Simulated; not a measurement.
# Calculated records

**Honeycomb GaP monolayer in a perpendicular field**

The cell holds 2 atoms: 1 P and 1 Ga. Cell: a = 3.881 Å, b = 3.881 Å, c = 18.398 Å, α = 90.0°, β = 90.0°, γ = 120.0°. Vacuum lies along c.

```yaml
method: plane-wave DFT, PBE-D3(BJ), built-in PAW (set soft_1); PAW set soft_1 (and 1 further level or step)
program: unnamed code
settings_of_one_run: cutoff 420 eV, 12×12×1 k-mesh, smearing width 0.02585 eV, 1 layers, stack honeycomb GaP monolayer, PAW set soft 1
cost: 4 runs, 48 s in all on 2 threads of Arm Neoverse V1, shared host (the runs of this entry)
notes: The program’s warnings: xc potential rough in thin density. Semilocal functionals give gaps that are too small, and excitons are not included. Spin-orbit coupling is left out.
gap_without_field: 1.76 eV
ionisation_energy_upper_face: 4.93 eV
electron_affinity_upper_face: 3.17 eV
step_between_the_vacuum_levels: -0.809 eV
equivalent_conductor_thickness_atoms_held: 3.05 Å
```

The induced dipole equals that of a perfect conductor 3.05 Å thick, while the outer atoms lie 0.40 Å apart; an out-of-plane ε follows only once a thickness t is chosen, by 1 − 1/ε = 3.05 Å / t. The two faces differ: the vacuum level above lies 0.81 eV lower than the one below.

[Logs are printed without paths, hosts, clocks, repeated set-up lines and the standing remarks that a program may print on its own settings, such as how far it seeks lower states.]

[Hosts, paths, dates, database ids (printed as entryN), source tags and the programs' standing remarks are cut or masked in the printed files.]

[Maps of the electrostatic potential energy from the program leave out the sawtooth potential of an applied field or a dipole correction, so their vacuum need not be flat; planar profiles and work functions include it.]
